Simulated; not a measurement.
# Zr2CO2 MXene/Bi2Te3 quintuple layer periodic stack (55 atoms): taking the cell apart, part 2 of 3

Aim: the interaction energy between the two parts of Zr2CO2 MXene/Bi2Te3 quintuple layer periodic stack (55 atoms).

Kohn-Sham DFT, RPBE+D4, PAW (set soft_2), plane waves.

The cell: 7 C, 14 Zr, 14 O, 12 Te and 8 Bi. Spin–orbit coupling is left out.

So far. Step 2 (Single point at the start): The r.m.s. force at the start is 0.25 eV/Å. Step 3 (Relaxation): The relaxation converged after 4 steps, 0.204 eV below its start, with a largest force component of 0.0090 eV/Å.

## 4. Single point at the relaxed geometry

One more single point at the end of the walk gives the fuller output and checks the residual forces.

Input file input.yaml:

```yaml
crystal:
  lattice:
    - [8.7587, 0.0, 0.0]
    - [-4.37935, 7.58526, 0.0]
    - [0.0, 0.0, 18.61]
  atoms:
    - { symbol: C, position: [0.14356, 0.71435, 0.12497] }
    - { symbol: Zr, position: [0.38128, 0.90443, 0.20013] }
    - { symbol: Zr, position: [0.33367, 0.66656, 0.05004] }
    - { symbol: O, position: [0.33351, 0.66605, 0.24918] }
    - { symbol: O, position: [0.3813, 0.90469, 0.0008] }
    - { symbol: C, position: [0.00038, 0.99966, 0.12521] }
    [... 43 atom lines left out ...]
    - { symbol: Te, position: [0.23792, 0.60892, 0.82689] }
    - { symbol: Te, position: [0.06777, 0.77437, 0.62548] }
    - { symbol: Bi, position: [0.23586, 0.10725, 0.51708] }
    - { symbol: Bi, position: [0.40272, 0.93983, 0.73296] }
    - { symbol: Te, position: [0.40207, 0.93931, 0.42413] }
    - { symbol: Te, position: [0.23606, 0.10394, 0.8265] }
kpoints:
  mp_grid: { grid: [3, 3, 1] }
hamiltonian:
  xc: rpbe
  dispersion: d4
scf:
  occupations: { method: gaussian, width: 0.025 }
output:
  forces: true
  stress: true
  populations: true
  dos:
    method: { smearing: { sigma: 0.1 } }
    de: 0.1
    projected:
      site_lists:
        Bi: [Bi]
        C: [C]
        O: [O]
        Te: [Te]
        Zr: [Zr]
        layer_1: [0, 1, 2, 3, 4, 5, 6, 7, 8, 9, 10, 11, 12, 13, 14, 15, 16, 17, 18, 19, 20, 21, 22, 23, 24, 25, 26, 27, 28, 29, 30, 31, 32, 33, 34]
        layer_2: [35, 36, 37, 38, 39, 40, 41, 42, 43, 44, 45, 46, 47, 48, 49, 50, 51, 52, 53, 54]
  eigenvalues: true
  write_density: true
  write_potential: true
  volumetric_format: npy
```

Started as:

```console
$ dft run input.yaml --threads 4 --pin off --max-ram 15872MiB --backend cpu --events-out ev --progress --plain --runs-dir out
```

Numbers of over 12 decimals in the logs are rounded to 6 here.

Output:

```text
[...]
Crystal: 55 atoms, lattice volume = 1236.393 Å³
Basis set: ecut = 420 eV, 24189 PW (Γ), exchange–correlation on 120×120×250 points (8 copies of the dense FFT grid, shifted against one another)
Bands: 356, of which v1, the nominal top of the filled ones, is band 296 counted from 1 (295 counted from 0)
Symmetry: 1 space group operations
[...]
k-points: 5 of 9 (time reversal used)
[...]
SCF iter   1: F=—  HF=-251643.086289 eV  |F-HF|=—  |Δ(HF+E_count)|=         —  Δρ=3.95e-3  dr2=3.01e-1  ethr=1.77e-3  ⟨swp⟩=7.0  Hψ=7480  notcnv=0  defer=3
[...]
SCF iter  12: F=-251643.032345 eV  HF=-251643.032345 eV  |F-HF|=2.05e-8  |Δ(HF+E_count)|=   4.16e-8  Δρ=7.86e-7  dr2=8.56e-9  ethr=1.69e-11  ⟨swp⟩=9.0  Hψ=10477  notcnv=0
SCF 1 converged in 12 iterations: F = -251643.032345 eV  dr2 = 8.56e-9
[...]
SCF converged after 12 iterations
Free energy (F): -251643.032345 eV
[...]
Internal energy: -251643.032345 eV  (E = F + TS)
E sigma→0 (E₀):  -251643.032345 eV
Fermi energy:    9.487687 eV
[...]
--- Forces (eV/Å), atoms counted from 1 ---
  atom   1  C     -0.00271142    -0.00151175    -0.00282892
  atom   2  Zr     0.00375474     0.00126582    -0.00082338
  atom   3  Zr    -0.00129259    -0.00046552     0.00832783
  atom   4  O      0.00124459     0.00224228    -0.00075040
  atom   5  O      0.00130425    -0.00214455     0.00343482
  atom   6  C      0.00112121    -0.00020119     0.00027429
  atom   7  Zr    -0.00109086     0.00040262     0.00374685
  atom   8  Zr    -0.00060865    -0.00131595     0.00398899
  atom   9  O     -0.00598011    -0.00207608     0.00366140
  atom  10  O     -0.00135056    -0.00205132    -0.00142669
  atom  11  C      0.00243669    -0.00071491    -0.00483234
  atom  12  Zr    -0.00199586     0.00212182    -0.00355556
  atom  13  Zr    -0.00116970     0.00411516    -0.00004902
  atom  14  O      0.00731399    -0.00208108     0.00161044
[...]
atom  54  Te     0.00060865    -0.00052845    -0.00692178
  atom  55  Te     0.00140076    -0.00260141    -0.00411863
  max |Σ_I F_I| component: 6.28e-6 eV/Å
--- Stress (GPa, compression-positive) ---
       -1.466290      -0.001667       0.000262
       -0.001667      -1.466349       0.000477
        0.000262       0.000477      -0.398951
  P = ⅓ Tr σ = -1.1105 GPa (-11.105 kbar)
--- Band table (eV; the first three rows and the last of 5) ---
[...]
--- Löwdin populations: 55 sites ---
  site symbol       q [e]
     0      C      4.9057
     1     Zr     10.8362
     2     Zr     10.8355
[...]
54     Te     16.1479
  spilling = 0.003100 (of n_electrons = 592.000000)
```

Elapsed: 4.2 min, on 4 threads of Arm Neoverse V1, shared host; peak memory 7.8 GiB; 17 min of CPU time.

The run gave:

```
free energy                                      : -251643.0323 eV
free energy per atom                             : -4575.3279 eV/atom
SCF cycles                                       : 12
pressure                                         : -1.111 GPa
r.m.s. force component                           : 0.00301 eV/Å
longest force                                    : 0.00992 eV/Å
Fermi energy                                     : 9.488 eV
gap (highest filled to lowest empty level) : 1.035 eV
spilling of the projection                       : 0.0031
```

Löwdin charges by element and coordination (they lack the spilled electrons, 0.033 e an atom on average):

| element | coordination | atoms | mean charge (e) | spread | least | most |
| --- | --- | --- | --- | --- | --- | --- |
| Bi | all | 8 | 0.408 | 0.0018 | 0.405 | 0.411 |
| C | all | 7 | -0.906 | 7.0e-4 | -0.907 | -0.905 |
| O | all | 14 | -0.643 | 5.0e-4 | -0.643 | -0.641 |
| Te | all | 12 | -0.203 | 0.0759 | -0.311 | -0.148 |
| Te | 3 | 8 | -0.149 | 0.0014 | -0.152 | -0.148 |
| Te | 6 | 4 | -0.31 | 0.001 | -0.311 | -0.309 |
| Zr | all | 14 | 1.17 | 0.0019 | 1.16 | 1.17 |

By region:

| region | atoms | mean length of the force (eV/Å) |
| --- | --- | --- |
| layer 1 | 35 | 0.005 |
| layer 2 | 20 | 0.005 |

States in the cell by windows of 1 eV, zero at the Fermi level; the larger projections on atomic orbitals stand beside the total:

| from (eV) | to (eV) | total | Zr d | O p | Te p | Bi p | C p | Te s |
| --- | --- | --- | --- | --- | --- | --- | --- | --- |
| -18 | -14 | 0.0 | 0.0 | 0.0 | 0.0 | 0.0 | 0.0 | 0.0 |
| -14 | -13 | 0.6 | 0.0 | 0.0 | 0.0 | 0.0 | 0.0 | 0.3 |
| -13 | -12 | 5.9 | 0.0 | 0.0 | 0.4 | 0.4 | 0.0 | 2.3 |
| -12 | -11 | 8.9 | 0.0 | 0.0 | 0.6 | 0.4 | 0.0 | 3.0 |
| -11 | -10 | 16.9 | 0.5 | 0.1 | 0.2 | 1.3 | 0.0 | 9.3 |
| -10 | -9 | 19.5 | 2.5 | 0.1 | 0.4 | 0.5 | 0.0 | 5.3 |
| -9 | -8 | 2.0 | 0.0 | 0.0 | 0.1 | 0.1 | 0.0 | 1.0 |
| -8 | -7 | 0.1 | 0.0 | 0.0 | 0.0 | 0.0 | 0.0 | 0.1 |
| -7 | -6 | 0.9 | 0.3 | 0.4 | 0.0 | 0.0 | 0.1 | 0.0 |
| -6 | -5 | 34.5 | 8.9 | 21.4 | 0.3 | 0.1 | 1.7 | 0.0 |
| -5 | -4 | 54.0 | 8.1 | 34.3 | 3.9 | 2.9 | 2.1 | 0.2 |
| -4 | -3 | 22.3 | 1.6 | 2.2 | 8.9 | 6.4 | 2.2 | 0.4 |
| -3 | -2 | 37.3 | 5.1 | 3.9 | 11.8 | 6.9 | 7.6 | 0.6 |
| -2 | -1 | 35.7 | 4.2 | 4.5 | 14.2 | 1.6 | 9.4 | 0.1 |
| -1 | 0 | 13.3 | 0.2 | 0.3 | 10.9 | 0.3 | 0.5 | 0.0 |
| 0 | 1 | 7.1 | 3.9 | 1.2 | 0.4 | 1.0 | 0.2 | 0.1 |
| 1 | 2 | 31.5 | 8.3 | 1.4 | 7.8 | 11.3 | 0.6 | 0.7 |
| 2 | 3 | 33.3 | 19.0 | 1.6 | 3.9 | 5.5 | 1.5 | 0.3 |

Between -26 and -18 eV lie 108 more states.

The stored curve holds about 360 of the 592 electrons; the rest, give or take the few that broadening carries across the Fermi level, lie in deeper levels below its range.

The levels nearest the highest filled one (over half full), pooled over k-points and spins:

| level less the highest filled one (eV) | occupation |
| --- | --- |
| -0.206 | 2 |
| -0.027 | 2 |
| -0.0267 | 2 |
| -0.0264 | 2 |
| -2.0e-4 | 2 |
| 0 | 2 |
| 1.03 | 0 |
| 1.12 | 0 |
| 1.12 | 0 |
| 1.12 | 0 |
| 1.17 | 0 |
| 1.17 | 0 |

Planar average of the electrostatic potential energy along the normal, with the Fermi level as zero, after a running mean with a triangular window 4 Å wide at its base:

| height (Å) | potential energy (eV) |
| --- | --- |
| 0.0 | -6.80 |
| 0.6 | -9.94 |
| 1.0 | -10.80 |
| 1.6 | -10.18 |
| 2.1 | -9.70 |
| 2.7 | -9.77 |
| 3.1 | -10.36 |
| 3.7 | -10.73 |
| 4.2 | -9.50 |
| 4.8 | -6.05 |
| 5.2 | -2.88 |
| 5.8 | 0.50 |
| 6.4 | 1.94 |
| 6.8 | 1.77 |
| 7.4 | 0.47 |
| 7.9 | -0.97 |
| 8.5 | -3.24 |
| 8.9 | -4.61 |
| 9.5 | -5.60 |
| 10.0 | -5.23 |
| 10.6 | -3.68 |
| 11.0 | -2.47 |
| 11.6 | -1.53 |
| 12.1 | -1.99 |
| 12.7 | -3.51 |
| 13.3 | -5.11 |
| 13.7 | -5.61 |
| 14.3 | -4.76 |
| 14.7 | -3.44 |
| 15.3 | -1.19 |
| 15.8 | 0.30 |
| 16.4 | 1.67 |
| 16.8 | 1.93 |
| 17.4 | 0.62 |
| 17.9 | -1.66 |
| 18.5 | -5.79 |

Electrostatic potential energy in the cb plane at fractional x = 0.403, with atoms of Zr and O and C and Bi and Te within 0.2 Å of it. With pseudopotentials it is smooth inside the atoms' cores, unlike the true potential.

Ten even steps from '0' (-45 eV) to '9' (14 eV), each cell a mean:
```
36999973003799997899779999999840004899999995
14999971001689997899779999999840004899999982
47999984003799998677689999999862136899999995
87788987557899999877899999999987778999999999
74357999888899999999999999999999999999999999
61026899986589999999988889988999999988999998
62137898886689999999988889988999999989999998
86568998778899999999999999999999999999999999
98889987667899999877899999999987778999999999
99999988767899998687689999999872126899999999
88788898888999997899779999999840003899999999
75458999998899997899779999999840004899999999
62027899986589998677689999999873126899999998
63037899886699999877899999999987778999999998
86568998888999999999998999999999999999999999
98888788889999999999988889989999999989999999
99996138999999999999988889989999999989999999
99995028999999999999999999999999999999999999
99998568888999999877899999999987778999999999
99999987557899998677689999999862126899999999
```
Columns run along c (18.6 Å; values clipped at the 3rd and 97th percentile), rows up along b (8.8 Å). Atoms in or near the plane, at fractional coordinates: Zr at (0.20, 0.90), O at (0.00, 0.90), C at (0.12, 0.14), Bi at (0.73, 0.44), Te at (0.42, 0.44), Bi at (0.73, 0.94), Te at (0.42, 0.94).

Valence density in the cb plane at fractional x = 0.403, with atoms of Zr and O and C and Bi and Te within 0.2 Å of it. It is the smooth field of the valence electrons, not physical close to the nuclei.

Values in units of 1e0 e/Å³, 11 rows by 16 columns, each cell a mean:
```
2.5 0.1 1.2 3.1 0.2 0.2 7.1 3.7 0.1 0.0 0.2 4.8 2.4 0.1 0.0 1.5
1.5 0.2 0.8 2.2 0.1 0.1 1.5 0.9 0.1 0.1 0.1 1.6 0.8 0.1 0.0 0.8
1.1 0.8 0.2 0.6 0.6 0.0 0.1 0.2 0.2 0.2 0.2 0.1 0.2 0.2 0.0 0.1
1.7 1.1 0.2 0.8 1.0 0.0 0.0 0.1 0.2 0.2 0.2 0.1 0.2 0.2 0.1 0.1
0.5 0.3 0.3 0.6 0.2 0.0 0.3 0.3 0.1 0.1 0.1 0.3 0.3 0.1 0.0 0.2
0.2 0.4 0.5 0.3 0.1 0.1 4.6 2.4 0.1 0.0 0.2 3.4 1.8 0.1 0.0 0.1
1.1 0.9 0.2 0.6 0.6 0.1 4.7 2.5 0.1 0.0 0.2 3.7 1.9 0.1 0.0 0.0
1.4 0.9 0.2 0.7 0.8 0.1 0.3 0.3 0.1 0.1 0.1 0.4 0.3 0.1 0.0 0.1
0.2 0.5 0.6 0.2 0.1 0.0 0.0 0.1 0.2 0.2 0.2 0.1 0.1 0.2 0.0 0.0
0.1 0.9 1.1 0.1 0.0 0.0 0.1 0.2 0.2 0.2 0.2 0.1 0.2 0.2 0.0 0.0
0.3 0.4 0.6 0.5 0.1 0.1 1.2 0.7 0.1 0.1 0.1 1.4 0.7 0.1 0.0 0.1
```
Columns run along c (18.6 Å), rows up along b (8.8 Å). Atoms in or near the plane, at fractional coordinates: Zr at (0.20, 0.90), O at (0.00, 0.90), C at (0.12, 0.14), Bi at (0.73, 0.44), Te at (0.42, 0.44), Bi at (0.73, 0.94), Te at (0.42, 0.94).

Between filled and empty levels lie 1.03 eV on the run's k-points; the mesh holds the band edges only if they fold onto it, so the gap at this level can be narrower or closed. Mean Löwdin charges: Bi +0.41, C -0.91, O -0.64, Te -0.20, Zr +1.17 e (they miss 0.31 % of the electrons, so they add up to more than the cell's charge). The largest share in the top eV of filled states is Te p (73 % of the projected weight), and in the lowest eV of empty states Zr d (45 % of the projected weight).

## 5. The lower part alone

The lower part (layer 1) is solved alone, atoms held, in the same cell.

Input file input.yaml:

```yaml
crystal:
  lattice:
    - [8.7587, 0.0, 0.0]
    - [-4.37935, 7.58526, 0.0]
    - [0.0, 0.0, 18.61]
  atoms:
    - { symbol: C, position: [0.14356, 0.71435, 0.12497] }
    - { symbol: Zr, position: [0.38128, 0.90443, 0.20013] }
    - { symbol: Zr, position: [0.33367, 0.66656, 0.05004] }
    - { symbol: O, position: [0.33351, 0.66605, 0.24918] }
    - { symbol: O, position: [0.3813, 0.90469, 0.0008] }
    - { symbol: C, position: [0.00038, 0.99966, 0.12521] }
    [... 23 atom lines left out ...]
    - { symbol: O, position: [0.95319, 0.76185, 0.00101] }
    - { symbol: C, position: [0.85734, 0.28523, 0.12508] }
    - { symbol: Zr, position: [0.09583, 0.47605, 0.19982] }
    - { symbol: Zr, position: [0.04785, 0.23781, 0.05079] }
    - { symbol: O, position: [0.04803, 0.23797, 0.2493] }
    - { symbol: O, position: [0.09458, 0.47496, 0.0014] }
kpoints:
  mp_grid: { grid: [3, 3, 1] }
hamiltonian:
  xc: rpbe
  dispersion: d4
scf:
  occupations: { method: gaussian, width: 0.025 }
output:
  forces: true
  eigenvalues: true
  write_density: true
  write_potential: true
  volumetric_format: npy
```

Output:

```text
[...]
Crystal: 35 atoms, lattice volume = 1236.393 Å³
Basis set: ecut = 420 eV, 24189 PW (Γ), exchange–correlation on 120×120×250 points (8 copies of the dense FFT grid, shifted against one another)
Bands: 175, of which v1, the nominal top of the filled ones, is band 140 counted from 1 (139 counted from 0)
Symmetry: 1 space group operations
[...]
k-points: 5 of 9 (time reversal used)
[...]
SCF iter   1: F=—  HF=-68458.386902 eV  |F-HF|=—  |Δ(HF+E_count)|=         —  Δρ=3.33e-3  dr2=1.87e-1  ethr=1.77e-3  ⟨swp⟩=7.4  Hψ=3711  notcnv=0  defer=57
[...]
SCF iter   9: F=—  HF=-68458.362893 eV  |F-HF|=—  |Δ(HF+E_count)|=   1.05e-9  Δρ=2.87e-6  dr2=2.63e-7  ethr=6.15e-10  ⟨swp⟩=2.0  Hψ=974  notcnv=0  defer=136
SCF iter  10: F=-68458.362893 eV  HF=-68458.362893 eV  |F-HF|=4.56e-8  |Δ(HF+E_count)|=   1.47e-8  Δρ=1.70e-6  dr2=5.35e-8  ethr=3.57e-11  ⟨swp⟩=21.2  Hψ=7773  notcnv=0
SCF 1 converged in 10 iterations: F = -68458.362893 eV  dr2 = 5.35e-8
[...]
WARN: The input density's exchange-correlation potential varies sharply where the density is thin. Do not read a vacuum level from v_tot or v_xc, or from such a field of the output density. On a cell that repeats whose density bears no net charge and no dipole along the vacuum's axis use v_es (v_loc + v_h of the components); [...]
SCF converged after 10 iterations
Free energy (F): -68458.362893 eV
[...]
Internal energy: -68458.362893 eV  (E = F + TS)
E sigma→0 (E₀):  -68458.362893 eV
Fermi energy:    1.860993 eV
[...]
Σ components = -68458.362893   (vs F -68458.362893, Δ=0.00e0)
--- Forces (eV/Å), atoms counted from 1 ---
  atom   1  C      0.00014091    -0.00240326    -0.00217014
  atom   2  Zr     0.00352865     0.00708117    -0.07465935
  atom   3  Zr    -0.00899688    -0.02288510     0.06139280
  atom   4  O     -0.00250518     0.02937193    -0.00432597
[...]
atom  35  O      0.04063300     0.06643676    -0.04965941
  max |Σ_I F_I| component: 2.25e-4 eV/Å
--- Band table (eV; the first three rows and the last of 5) ---
[...]
```

It took 78 s on 4 threads; peak memory 4 GiB.

The program notes that the exchange-correlation potential is rough where the density is thin.

## 6. The upper part alone

The upper part (layer 2) is solved alone in the same way.

input.yaml, the sections that differ from step 5:

```yaml
crystal:
  lattice:
    - [8.7587, 0.0, 0.0]
    - [-4.37935, 7.58526, 0.0]
    - [0.0, 0.0, 18.61]
  atoms:
    - { symbol: Te, position: [0.5709, 0.27494, 0.62539] }
    - { symbol: Bi, position: [0.73586, 0.60665, 0.51662] }
    - { symbol: Bi, position: [0.90231, 0.44068, 0.73413] }
    - { symbol: Te, position: [0.90232, 0.43724, 0.42463] }
    - { symbol: Te, position: [0.73503, 0.60568, 0.82785] }
    - { symbol: Te, position: [0.56918, 0.77103, 0.62559] }
    [... 8 atom lines left out ...]
    - { symbol: Te, position: [0.23792, 0.60892, 0.82689] }
    - { symbol: Te, position: [0.06777, 0.77437, 0.62548] }
    - { symbol: Bi, position: [0.23586, 0.10725, 0.51708] }
    - { symbol: Bi, position: [0.40272, 0.93983, 0.73296] }
    - { symbol: Te, position: [0.40207, 0.93931, 0.42413] }
    - { symbol: Te, position: [0.23606, 0.10394, 0.8265] }
# kpoints, hamiltonian, scf, output: as in step 5
```

Output:

```text
[...]
Crystal: 20 atoms, lattice volume = 1236.393 Å³
Basis set: ecut = 420 eV, 24189 PW (Γ), exchange–correlation on 120×120×250 points (8 copies of the dense FFT grid, shifted against one another)
Bands: 188, of which v1, the nominal top of the filled ones, is band 156 counted from 1 (155 counted from 0)
Symmetry: 1 space group operations
[...]
k-points: 5 of 9 (time reversal used)
[...]
SCF iter   1: F=—  HF=-183182.668761 eV  |F-HF|=—  |Δ(HF+E_count)|=         —  Δρ=2.05e-3  dr2=3.95e-1  ethr=1.77e-3  ⟨swp⟩=7.6  Hψ=4052  notcnv=0  defer=23
[...]
SCF iter  10: F=-183182.638563 eV  HF=-183182.638563 eV  |F-HF|=2.87e-8  |Δ(HF+E_count)|=   4.58e-8  Δρ=8.24e-7  dr2=2.68e-8  ethr=3.21e-11  ⟨swp⟩=10.0  Hψ=6343  notcnv=0
SCF 1 converged in 10 iterations: F = -183182.638563 eV  dr2 = 2.68e-8
[...]
WARN: The output density's exchange-correlation potential varies sharply where the density is thin. Do not read a vacuum level from v_tot or v_xc, or from such a field of the output density. On a cell that repeats whose density bears no net charge and no dipole along the vacuum's axis use v_es (v_loc + v_h of the components); [...]
SCF converged after 10 iterations
Free energy (F): -183182.638563 eV
[...]
Internal energy: -183182.638563 eV  (E = F + TS)
E sigma→0 (E₀):  -183182.638563 eV
Fermi energy:    2.906668 eV
[...]
--- Forces (eV/Å), atoms counted from 1 ---
  atom   1  Te    -0.01235469    -0.01417403    -0.00418188
  atom   2  Bi     0.00182079     0.00173753     0.00338630
  atom   3  Bi     0.02345903     0.01424164    -0.01285712
  atom   4  Te    -0.01889770     0.04439660    -0.01669303
  atom   5  Te     0.00541432     0.01496522    -0.03718903
  atom   6  Te    -0.00802817     0.01972269    -0.00433776
  atom   7  Bi    -0.01344615    -0.02613340     0.02857823
  atom   8  Bi    -0.01920794     0.00657209    -0.01037647
  atom   9  Te    -0.02559579    -0.03227803     0.01450637
  atom  10  Te     0.03770257    -0.01888297    -0.00534204
  atom  11  Te     0.00254517     0.00521373    -0.00620989
  atom  12  Bi    -0.01594160     0.01383826     0.03259918
  atom  13  Bi    -0.00985030    -0.01762337    -0.01089136
  atom  14  Te     0.04467278    -0.02073463     0.00666797
[...]
atom  19  Te     0.00253954     0.00949308     0.03956593
  atom  20  Te    -0.02584153     0.04178369     0.01495581
  max |Σ_I F_I| component: 2.46e-5 eV/Å
--- Band table (eV; the first three rows and the last of 5) ---
[...]
```

The job ended after 84 s (4 threads; peak memory 4.2 GiB; 5.5 min of CPU time).

The whole (-251643.032 eV) less the lower (-68458.363 eV) and the upper part (-183182.639 eV) leaves -2.031 eV.

[end of part 2 of 3]

[Logs are printed without paths, hosts, clocks, repeated set-up lines and the standing remarks that a program may print on its own settings, such as how far it seeks lower states.]

[Hosts, paths, dates, database ids (printed as entryN), source tags and the programs' standing remarks are cut or masked in the printed files.]
